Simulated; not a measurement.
# InP monolayer: modes against biaxial strain in the plane of the sheet

Aim: how do the optical modes of InP monolayer shift and split under this strain?

Program: an electronic-structure code. Level of theory: DFT PBE, scalar-relativistic, plane waves, PAW; PAW set soft_1. Results are calculated unless marked as measured.

### 1. The structure

The cell holds 2 atoms: 1 In and 1 P. Cell: a = 4.250 Å, b = 4.250 Å, c = 24.800 Å, α = 90.0°, β = 90.0°, γ = 120.0°. Vacuum lies along c. The height across the vacuum is the one that the program set for its solve, not the one typed.

### 2. Bringing the structure to rest

Harmonic phonons are second derivatives at a point where the forces vanish, and they are wanted at zero stress, so atoms and cell are relaxed first. The program lengthens the typed cell of 20.0 Å along the normal to 24.8 Å, as its cut-off of the electrostatics needs, and moves no atom.

Input file input.yaml:

```yaml
crystal:
  lattice:
    - [4.25, 0.0, 0.0]
    - [-2.125, 3.68061, 0.0]
    - [0.0, 0.0, 20.0]
  atoms:
    - { symbol: In, position: [0.333333, 0.666667, 0.5125] }
    - { symbol: P, position: [0.666667, 0.333333, 0.4875] }
  periodic: [true, true, false]
kpoints:
  mp_grid: { grid: [9, 9, 1] }
hamiltonian:
  xc: pbe
  pseudopotentials: { kind: paw, paw: { folder: soft_1 } }
scf:
  occupations: { method: gaussian, width: 0.02 }
output:
  forces: true
  stress: true
  eigenvalues: true
  write_density: true
  write_potential: true
  elf: true
  volumetric_format: npy
relax:
  adjacent_minimum: "off"
  f_tol: 0.005
  max_steps: 80
  cell: { stress_2d_tol: 0.02 }
```

Started as:

```bash
dft run input.yaml --threads 4 --pin off --max-ram 16384MiB --backend cpu --events-out ev --progress --plain --runs-dir out
```

Numbers of over 12 decimals in the logs are rounded to 6 here.

The log of the run:

```text
Warning: crystal.periodic: the lattice vector that does not repeat stood 0.000° off the slab's normal, 20.000 Å along it as the deck builds it. The run solves the slab on a vector along the normal, 24.800 Å long, with every atom where it was (on the deck's vector they left 19.50 Å outside them, and the widest stretch free of ions among them is 0.50 Å). A fractional position that the run reports is one of the run's ce [...]
Warning: the atoms were moved onto the symmetric positions of the space group found under crystal.symmetry.tolerance 1.0e-5 (fractional; no operation is sought that the atoms, as they stand in a round, miss by more than twice it, and no atom is moved by as much as it), and the run uses the moved positions. Before a round's move an operation carried an atom to 4.25e-6 Å from where it should land, the largest such dist [...]
crystal.periodic: the lattice vector that does not repeat stood 0.000° off the slab's normal, 20.000 Å along it as the deck builds it. The run solves the slab on a vector along the normal, 24.800 Å long, with every atom where it was (on the deck's vector they left 19.50 Å outside them, and the widest stretch free of ions among them is 0.50 Å). A fractional position that the run reports is one of the run's cell, which [...]
Engine: dft, aarch64-unknown-linux-gnu
Pseudopotentials: kind: paw
Pseudopotential: In, paw, valence charge 13, recommended cutoff 420 eV (normal), soft_1/In.paw
Pseudopotential: P, paw, valence charge 5, recommended cutoff 420 eV (normal), soft_1/P.paw
Functional definition: PBE
  parameter kappa = 0.804
  parameter beta = 0.066725
  exchange = pbe_x(kappa = kappa, mu = beta*pi^2/3)
  correlation = pbe_c(beta = beta)
Crystal: 2 atoms, lattice volume = 387.936 Å³
Basis set: ecut = 420 eV, 7589 PW (Γ), exchange–correlation on 60×60×360 points (8 copies of the dense FFT grid, shifted against one another)
Bands: 13, of which v1, the nominal top of the filled ones, is band 9 counted from 1 (8 counted from 0)
Symmetry: 6 space group operations
Space group: P3m1 (ITA 156), of the structure as read, at distance tolerance 7.3e-5 Å
k-points: 12 of 81 (time reversal used)
Non-local potential: In, projectors of the file, l = 0: 2, l = 1: 2, l = 2: 2, l = 3: 1
Non-local potential: P, projectors of the file, l = 0: 2, l = 1: 2, l = 2: 1
PAW form: soft (Blöchl's): semilocal exchange-correlation on the pseudo side does not see the compensation charge
PAW one-centre angular grid: In, 590 points (default); XC on 64 Gauss nodes
PAW one-centre angular grid: P, 110 points (default); XC on 64 Gauss nodes
Initial density: superposition of atomic densities (neutral atoms: chi_scale 0, normalization atom)
Initial wavefunctions: pseudopotential atomic-orbital guess
Functional: x = pbe(κ = 0.804, μ = 0.219515), c = pbe(β = 0.066725)
SCF iter   1: F=—  HF=-6353.848962 eV  |F-HF|=—  |Δ(HF+E_count)|=         —  Δρ=1.57e-2  dr2=2.54e0  ethr=3.10e-3  ⟨swp⟩=11.7  Hψ=1604  notcnv=0
preconditioner: auto → none  [insulator: Δε(μ)=1.407 eV  Ē_g=13.606 eV  σ=0.020 eV  W_gap=1.00  n_scr=12 (ndim 8)  ℏωp=8.0 eV  f_vac=0.772  D(μ)=0.00/eV (n_scr^D=0)  ε∞_Penn≈1.3]
SCF iter   2: F=—  HF=-6353.607773 eV  |F-HF|=—  |Δ(HF+E_count)|=   2.41e-1  Δρ=1.11e-2  dr2=2.26e0  ethr=3.10e-3  ⟨swp⟩=4.6  Hψ=528  notcnv=0
SCF iter   3: F=—  HF=-6353.244875 eV  |F-HF|=—  |Δ(HF+E_count)|=   3.63e-1  Δρ=4.86e-3  dr2=2.39e-1  ethr=3.10e-3  ⟨swp⟩=4.8  Hψ=646  notcnv=0
SCF iter   4: F=—  HF=-6353.204011 eV  |F-HF|=—  |Δ(HF+E_count)|=   4.09e-2  Δρ=2.39e-3  dr2=2.10e-2  ethr=1.33e-3  ⟨swp⟩=3.6  Hψ=406  notcnv=0
SCF iter   5: F=—  HF=-6353.202178 eV  |F-HF|=—  |Δ(HF+E_count)|=   1.83e-3  Δρ=3.38e-4  dr2=1.31e-3  ethr=1.17e-4  ⟨swp⟩=4.7  Hψ=401  notcnv=0
SCF iter   6: F=—  HF=-6353.202046 eV  |F-HF|=—  |Δ(HF+E_count)|=   1.32e-4  Δρ=8.58e-5  dr2=3.89e-5  ethr=7.27e-6  ⟨swp⟩=3.2  Hψ=367  notcnv=0
SCF iter   7: F=—  HF=-6353.201997 eV  |F-HF|=—  |Δ(HF+E_count)|=   4.88e-5  Δρ=1.53e-5  dr2=1.10e-6  ethr=2.16e-7  ⟨swp⟩=3.2  Hψ=315  notcnv=0
SCF iter   8: F=—  HF=-6353.201998 eV  |F-HF|=—  |Δ(HF+E_count)|=   8.47e-7  Δρ=4.53e-6  dr2=2.53e-7  ethr=5.56e-10  ⟨swp⟩=20.2  Hψ=1832  notcnv=0
SCF iter   9: F=-6353.201998 eV  HF=-6353.201998 eV  |F-HF|=7.53e-9  |Δ(HF+E_count)|=  6.04e-10  Δρ=1.25e-6  dr2=1.23e-8  ethr=5.56e-10  ⟨swp⟩=13.5  Hψ=1324  notcnv=0
SCF 1 converged in 9 iterations: F = -6353.201998 eV  dr2 = 1.23e-8
  greatest PAW one-centre occupation: 0.982 electrons in one spin orbital (limit 2), on the In atom at site 0 (counted from 0), in its partial waves of l = 2
relax step   1: F+E_penalty+E_count = -6353.20199803 eV  Δ(F+E_penalty+E_count) = +0.000e0 eV  max|allowed force component| = 4.720e-2 eV/Å  Δτ_max = 0.0000 Å  P = -0.494 N/m  Ω = 387.936 Å³  fix = [c, alpha, beta]  reactions: c +0.000 N/m  (9 SCF iters, dr2 threshold 1.00e-7 eV, accepted)
Crystal: 2 atoms, lattice volume = 384.494 Å³
Basis set: ecut = 420 eV, 7481 PW (Γ), exchange–correlation on 60×60×360 points (8 copies of the dense FFT grid, shifted against one another)
Initial density: handed on by an earlier stage of this run
Initial wavefunctions: those handed on with the density
iter 1 solved again at ethr=2.54e-6 eV; its pass at ethr=3.10e-3 eV (dr2=4.57e-4 eV) is discarded
SCF iter   1: F=—  HF=-6353.205307 eV  |F-HF|=—  |Δ(HF+E_count)|=         —  Δρ=2.55e-4  dr2=5.95e-4  ethr=2.54e-6  ⟨swp⟩=3.8  Hψ=1527  notcnv=0
preconditioner: auto → none  [insulator: Δε(μ)=1.007 eV  Ē_g=13.829 eV  σ=0.020 eV  W_gap=1.00  n_scr=12 (ndim 8)  ℏωp=8.0 eV  f_vac=0.791  D(μ)=0.00/eV (n_scr^D=0)  ε∞_Penn≈1.3]
SCF iter   2: F=—  HF=-6353.205207 eV  |F-HF|=—  |Δ(HF+E_count)|=   1.00e-4  Δρ=1.48e-4  dr2=3.56e-4  ethr=2.54e-6  ⟨swp⟩=3.0  Hψ=302  notcnv=0
SCF iter   3: F=—  HF=-6353.205153 eV  |F-HF|=—  |Δ(HF+E_count)|=   5.41e-5  Δρ=6.64e-5  dr2=6.78e-5  ethr=1.98e-6  ⟨swp⟩=3.2  Hψ=286  notcnv=0
SCF iter   4: F=—  HF=-6353.205087 eV  |F-HF|=—  |Δ(HF+E_count)|=   6.62e-5  Δρ=3.16e-5  dr2=3.86e-6  ethr=3.76e-7  ⟨swp⟩=2.8  Hψ=265  notcnv=0
SCF iter   5: F=—  HF=-6353.205088 eV  |F-HF|=—  |Δ(HF+E_count)|=   8.05e-7  Δρ=8.85e-6  dr2=2.15e-7  ethr=2.14e-8  ⟨swp⟩=2.3  Hψ=267  notcnv=0
SCF iter   6: F=-6353.205088 eV  HF=-6353.205088 eV  |F-HF|=3.09e-8  |Δ(HF+E_count)|=   9.79e-8  Δρ=3.37e-6  dr2=4.55e-8  ethr=1.11e-9  ⟨swp⟩=17.5  Hψ=1636  notcnv=0
SCF 2 converged in 6 iterations: F = -6353.205088 eV  dr2 = 4.55e-8
relax step   2: F+E_penalty+E_count = -6353.20508779 eV  Δ(F+E_penalty+E_count) = -3.090e-3 eV  max|allowed force component| = 1.572e-2 eV/Å  Δτ_max = 0.0029 Å  P = -0.161 N/m  Ω = 384.494 Å³  energy of the carried Pulay correction = +5.008e-5 eV  fix = [c, alpha, beta]  reactions: c -0.000 N/m  (6 SCF iters, dr2 threshold 2.00e-7 eV, accepted)
Crystal: 2 atoms, lattice volume = 382.856 Å³
Basis set: ecut = 420 eV, 7445 PW (Γ), exchange–correlation on 60×60×360 points (8 copies of the dense FFT grid, shifted against one another)
iter 1 solved again at ethr=5.87e-7 eV; its pass at ethr=3.10e-3 eV (dr2=1.06e-4 eV) is discarded
SCF iter   1: F=—  HF=-6353.205552 eV  |F-HF|=—  |Δ(HF+E_count)|=         —  Δρ=1.26e-4  dr2=1.42e-4  ethr=5.87e-7  ⟨swp⟩=3.6  Hψ=1507  notcnv=0
preconditioner: auto → none  [insulator: Δε(μ)=1.038 eV  Ē_g=13.846 eV  σ=0.020 eV  W_gap=1.00  n_scr=12 (ndim 8)  ℏωp=8.1 eV  f_vac=0.791  D(μ)=0.00/eV (n_scr^D=0)  ε∞_Penn≈1.3]
SCF iter   2: F=—  HF=-6353.205527 eV  |F-HF|=—  |Δ(HF+E_count)|=   2.42e-5  Δρ=7.18e-5  dr2=8.29e-5  ethr=5.87e-7  ⟨swp⟩=2.8  Hψ=276  notcnv=0
SCF iter   3: F=—  HF=-6353.205519 eV  |F-HF|=—  |Δ(HF+E_count)|=   8.32e-6  Δρ=3.28e-5  dr2=1.63e-5  ethr=4.61e-7  ⟨swp⟩=3.2  Hψ=278  notcnv=0
SCF iter   4: F=—  HF=-6353.205455 eV  |F-HF|=—  |Δ(HF+E_count)|=   6.42e-5  Δρ=1.56e-5  dr2=9.36e-7  ethr=9.05e-8  ⟨swp⟩=2.6  Hψ=249  notcnv=0
SCF iter   5: F=-6353.205455 eV  HF=-6353.205455 eV  |F-HF|=1.78e-8  |Δ(HF+E_count)|=   1.86e-7  Δρ=4.26e-6  dr2=5.06e-8  ethr=3.26e-10  ⟨swp⟩=16.0  Hψ=1969  notcnv=0
SCF 3 converged in 5 iterations: F = -6353.205455 eV  dr2 = 5.06e-8
  Residual-converged pass: ⟨swp⟩=1.1  Hψ=206  notcnv=0  max |occ|·‖R‖ = 6.9e-9 eV (tolerance 1.0e-8 eV)  dr2=5.06e-8  dr2_onsite=8.60e-9  max |Δocc| = 1.5e-302
relax step   3: F+E_penalty+E_count = -6353.20545499 eV  Δ(F+E_penalty+E_count) = -3.672e-4 eV  max|allowed force component| = 3.451e-4 eV/Å  Δτ_max = 0.0015 Å  P = +0.007 N/m  Ω = 382.856 Å³  energy of the carried Pulay correction = +7.407e-5 eV  fix = [c, alpha, beta]  reactions: c +0.000 N/m  (5 SCF iters, dr2 threshold 5.87e-8 eV, accepted)
Initial wavefunctions: pseudopotential atomic-orbital guess (no wavefunctions were taken with the density)
iter 1 solved again at ethr=1.39e-6 eV; its pass at ethr=3.10e-3 eV (dr2=2.50e-4 eV) is discarded
SCF iter   1: F=—  HF=-6353.205438 eV  |F-HF|=—  |Δ(HF+E_count)|=         —  Δρ=7.51e-6  dr2=9.70e-8  ethr=1.39e-6  ⟨swp⟩=4.5  Hψ=2218  notcnv=0
eigensolver tolerance schedule: the retry pair's looser diagonalisation over-reported the residual by 2577.83 of it (diagonalisation noise at an unbounded share of the residual, at the tolerance the schedule requests for it); recorded, not acted on — ethr = c·dr2/N_el stays at c = 1.0e-1
preconditioner: auto → none  [insulator: Δε(μ)=1.038 eV  Ē_g=13.845 eV  σ=0.020 eV  W_gap=1.00  n_scr=12 (ndim 8)  ℏωp=8.1 eV  f_vac=0.791  D(μ)=0.00/eV (n_scr^D=0)  ε∞_Penn≈1.3]
SCF iter   2: F=—  HF=-6353.205383 eV  |F-HF|=—  |Δ(HF+E_count)|=   5.54e-5  Δρ=3.50e-6  dr2=4.69e-8  ethr=5.39e-10  ⟨swp⟩=4.9  Hψ=483  notcnv=0
SCF iter   3: F=—  HF=-6353.205383 eV  |F-HF|=—  |Δ(HF+E_count)|=   4.15e-9  Δρ=1.83e-6  dr2=3.76e-8  ethr=2.60e-10  ⟨swp⟩=3.0  Hψ=291  notcnv=0
SCF iter   4: F=—  HF=-6353.205383 eV  |F-HF|=—  |Δ(HF+E_count)|=   2.90e-9  Δρ=1.05e-6  dr2=8.66e-9  ethr=2.09e-10  ⟨swp⟩=3.3  Hψ=295  notcnv=0
SCF iter   5: F=—  HF=-6353.205383 eV  |F-HF|=—  |Δ(HF+E_count)|=  6.09e-10  Δρ=2.85e-7  dr2=2.54e-10  ethr=4.81e-11  ⟨swp⟩=2.6  Hψ=250  notcnv=0
SCF iter   6: F=—  HF=-6353.205383 eV  |F-HF|=—  |Δ(HF+E_count)|=  1.66e-10  Δρ=8.21e-8  dr2=2.71e-11  ethr=1.41e-12  ⟨swp⟩=3.1  Hψ=315  notcnv=0
SCF iter   7: F=-6353.205383 eV  HF=-6353.205383 eV  |F-HF|=2.09e-11  |Δ(HF+E_count)|=  4.09e-11  Δρ=2.44e-8  dr2=2.20e-12  ethr=1.00e-12  ⟨swp⟩=9.4  Hψ=1203  notcnv=0
SCF 4 converged in 7 iterations: F = -6353.205383 eV  dr2 = 2.20e-12
relax step   4: F+E_penalty+E_count = -6353.20538251 eV  Δ(F+E_penalty+E_count) = +7.248e-5 eV  max|allowed force component| = 2.837e-4 eV/Å  Δτ_max = 0.0000 Å  P = +0.007 N/m  Ω = 382.856 Å³  fix = [c, alpha, beta]  reactions: c +0.000 N/m  stress off target by 6.73e-3 N/m on what of the cell is left free  SCF on the basis re-selected at this cell (its energy is not comparable with the rows above)  (7 SCF iters)
basis re-selected at this cell: Δ(F+E_penalty+E_count) = +7.248e-5 eV, ΔP = -0.000 N/m vs the last step (what re-selecting the basis moved, of the pressure what is left beyond the Pulay correction that the steps carried, after the strain that the cell walked since its last selection, with what the two solves' SCF thresholds leave and, on support functions, any second-order correction that the steps lacked; it is no m [...]
SCF converged after 7 iterations
Free energy (F): -6353.205383 eV
Harris-Foulkes:  -6353.205383 eV  (|F-HF|=2.09e-11)
Internal energy: -6353.205383 eV  (E = F + TS)
E sigma→0 (E₀):  -6353.205383 eV
Fermi energy:    -4.633419 eV
--- Per-component energies (eV) ---
  E_band       = -263.289083
  E_kinetic    = 284.526384
  E_local      = -11790.117996  (includes V_loc(G=0)·N_el)
  E_nonlocal   = 359.445463
  E_hartree    = 5657.779669
  E_xc         = -214.143296
  E_vxc        = -148.012822  (∫ρ·V_xc dr)
  E_paw        = -4767.386685  (= ΣΔE_a)
  E_vpaw       = -284.689614  (= ΣTr[D̂ρ^β])
  E_aug_tail   = 0.000148  (compensation charges beyond the density's cutoff)
  E_ewald      = 4116.690930
  E_smearing   = -0.000000  (= −TS)
  E_closure    = 0.000000  (closes the sum)
  Σ components = -6353.205383   (vs F -6353.205383, Δ=0.00e0)
--- Forces (eV/Å), atoms counted from 1 ---
  atom   1  In     0.00000000     0.00000000     0.00028397
  atom   2  P      0.00000000    -0.00000000    -0.00028351
  max |Σ_I F_I| component: 4.69e-7 eV/Å
--- 2D stress c σ (N/m, compression-positive) ---
        0.006729       0.000000       0.000000
        0.000000       0.006729      -0.000000
        0.000000      -0.000000       0.000000
  P = ½ c Tr σ = 0.0067 N/m
--- Band table (eV; the first three rows and the last of 12) ---
  k-point 0: bands = [... 5 lower, -15.2172, -7.0982, -5.3689, -5.3689, -4.1145, -1.6058, -0.2131, -0.2131]
  k-point 1: bands = [... 5 lower, -15.1140, -7.1757, -6.2154, -5.5681, -3.3007, -1.4916 (-1.4917°), -0.3891, -0.0767]
  k-point 2: bands = [... 5 lower, -14.8177, -8.1479, -6.3764, -5.9952, -2.7391, -1.5255 (-1.5255°), -0.1607, 0.2581]
  k-point 11: bands = [... 5 lower, -13.7102, -10.2958, -8.0075, -5.1526, -3.0057, 0.2346, 0.2670, 1.6205]
  ° read free of the cell's end (the report's vacuum.weakly_bound_levels)
--- Relaxed structure (3 steps of the walk, 3 accepted, 1 SCFs on fresh bases) ---
  F+E_penalty+E_count = -6353.20538251 eV   max|allowed force component| = 2.837e-4 eV/Å   (the final SCF, on the basis selected at the relaxed cell)
  cell:  # Å, volume = 382.8562 Å³
    - [4.222082, 0.0, 0]
    - [-2.111041, 3.656430, 0]
    - [0, 0, 24.8]
  atoms:
    - { symbol: In, position: [0.333333, 0.666667, 0.413126] }
    - { symbol: P, position: [0.666667, 0.333333, 0.393326] }
```

It took 8.9 s on 4 threads of Arm Neoverse V2, shared host; peak memory 0.6 GiB.

Step by step:

```tsv
step	energy less that of the first step (eV)	largest force component (eV/Å)	volume (Å³)
1	0.0000	0.0472	387.94
2	-0.0031	0.0157	384.49
3	-0.0035	0.0003	382.86
4*	-0.0034	0.0003	382.86
```

Relaxation steps marked * repeat the geometry before them on a plane-wave basis chosen anew for their cell, so energy and pressure can jump there.

The run keeps the 6 symmetry operations that it works with, so distortions that break them were not tested.

```tsv
cell as run	before	after	change
a (Å)	4.250	4.222	-0.7 %
b (Å)	4.250	4.222	-0.7 %
```

The relaxed structure:

```xyz
2
Lattice="4.2221 0.0000 0.0000 -2.1110 3.6564 0.0000 0.0000 0.0000 24.8000" Properties=species:S:1:pos:R:3
In    0.0000    2.4376   10.2455
P     2.1110    1.2188    9.7545
```

This step gave:

- gap on the k-mesh: 1.038 eV
- area per atom: 7.719 Å²

Valence density in the ac plane at fractional y = 0.333, with atoms of P within 0.2 Å of it. It is the smooth field of the valence electrons, not physical close to the nuclei.

Values in e/Å³, 24 rows by 14 columns, each cell a mean:
```
0.00 0.00 0.00 0.00 0.00 0.00 0.00 0.00 0.00 0.00 0.00 0.00 0.00 0.00
0.00 0.00 0.00 0.00 0.00 0.00 0.00 0.00 0.00 0.00 0.00 0.00 0.00 0.00
0.00 0.00 0.00 0.00 0.00 0.00 0.00 0.00 0.00 0.00 0.00 0.00 0.00 0.00
0.00 0.00 0.00 0.00 0.00 0.00 0.00 0.00 0.00 0.00 0.00 0.00 0.00 0.00
0.00 0.00 0.00 0.00 0.00 0.00 0.00 0.00 0.00 0.00 0.00 0.00 0.00 0.00
0.00 0.00 0.00 0.00 0.00 0.00 0.00 0.00 0.00 0.00 0.00 0.00 0.00 0.00
0.00 0.00 0.00 0.00 0.00 0.00 0.00 0.00 0.00 0.00 0.00 0.00 0.00 0.00
0.00 0.00 0.00 0.00 0.00 0.00 0.00 0.00 0.00 0.00 0.00 0.00 0.00 0.00
0.00 0.00 0.00 0.00 0.00 0.00 0.00 0.00 0.00 0.00 0.00 0.00 0.00 0.00
0.00 0.00 0.00 0.00 0.00 0.00 0.00 0.00 0.00 0.00 0.00 0.00 0.00 0.00
0.00 0.00 0.00 0.00 0.00 0.00 0.00 0.00 0.00 0.00 0.00 0.00 0.00 0.00
0.00 0.00 0.00 0.00 0.00 0.00 0.00 0.00 0.00 0.00 0.00 0.00 0.00 0.00
0.02 0.02 0.02 0.02 0.02 0.03 0.03 0.03 0.03 0.04 0.03 0.03 0.03 0.03
0.14 0.14 0.15 0.14 0.14 0.17 0.22 0.31 0.37 0.38 0.38 0.33 0.24 0.18
0.20 0.16 0.15 0.15 0.18 0.28 0.46 0.65 0.51 0.32 0.43 0.64 0.53 0.33
0.05 0.04 0.03 0.03 0.05 0.08 0.14 0.25 0.34 0.38 0.36 0.28 0.17 0.10
0.01 0.00 0.00 0.00 0.00 0.01 0.01 0.02 0.02 0.02 0.02 0.02 0.01 0.01
0.00 0.00 0.00 0.00 0.00 0.00 0.00 0.00 0.00 0.00 0.00 0.00 0.00 0.00
0.00 0.00 0.00 0.00 0.00 0.00 0.00 0.00 0.00 0.00 0.00 0.00 0.00 0.00
0.00 0.00 0.00 0.00 0.00 0.00 0.00 0.00 0.00 0.00 0.00 0.00 0.00 0.00
0.00 0.00 0.00 0.00 0.00 0.00 0.00 0.00 0.00 0.00 0.00 0.00 0.00 0.00
0.00 0.00 0.00 0.00 0.00 0.00 0.00 0.00 0.00 0.00 0.00 0.00 0.00 0.00
0.00 0.00 0.00 0.00 0.00 0.00 0.00 0.00 0.00 0.00 0.00 0.00 0.00 0.00
0.00 0.00 0.00 0.00 0.00 0.00 0.00 0.00 0.00 0.00 0.00 0.00 0.00 0.00
```
Columns run along a (4.2 Å), rows up along c (24.8 Å). Atoms in or near the plane, at fractional coordinates: P at (0.67, 0.39).

ELF in the ac plane at fractional y = 0.333, with atoms of P within 0.2 Å of it. It is the smooth field of the valence electrons, not physical close to the nuclei.

Ten even steps from '_' (0.00) to '@' (0.88), each cell a mean:
```
____________________________
____________________________
____________________________
____________________________
____________________________
____________________________
____________________________
____________________________
____________________________
____________________________
____________________________
________________......______
::......::::--==========--::
==--::::--++##%%%%##%%%%##**
==::::::==##%%%%==..::##@@%%
--..__..::++%%@@@@@@@@@@%%**
__________..--==++****++--::
__________________..________
____________________________
____________________________
____________________________
____________________________
____________________________
____________________________
```
Columns run along a (4.2 Å), rows up along c (24.8 Å). Atoms in or near the plane, at fractional coordinates: P at (0.67, 0.39).

Electrostatic potential energy in the ac plane at fractional y = 0.333, with atoms of P within 0.2 Å of it. With pseudopotentials it is smooth inside the atoms' cores, unlike the true potential.

Ten even steps from '0' (-9.8 eV) to '9' (0.5 eV), each cell a mean:
```
99999999999999
99999999999999
99999999999999
99999999999999
99999999999999
99999999999999
99999999999999
99999999999999
99999999999999
99999999999999
98888999999999
88888999999999
88778899999998
54345654323356
54345410000003
88888875434568
99999999999999
99999999999999
99999999999999
99999999999999
99999999999999
99999999999999
99999999999999
99999999999999
```
Columns run along a (4.2 Å; values clipped at the 3rd and 97th percentile), rows up along c (24.8 Å). Atoms in or near the plane, at fractional coordinates: P at (0.67, 0.39).

(Continued in part 2 of 3.)

[Logs are printed without paths, hosts, clocks, repeated set-up lines and the standing remarks that a program may print on its own settings, such as how far it seeks lower states.]

[Hosts, paths, dates, database ids (printed as entryN), source tags and the programs' standing remarks are cut or masked in the printed files.]
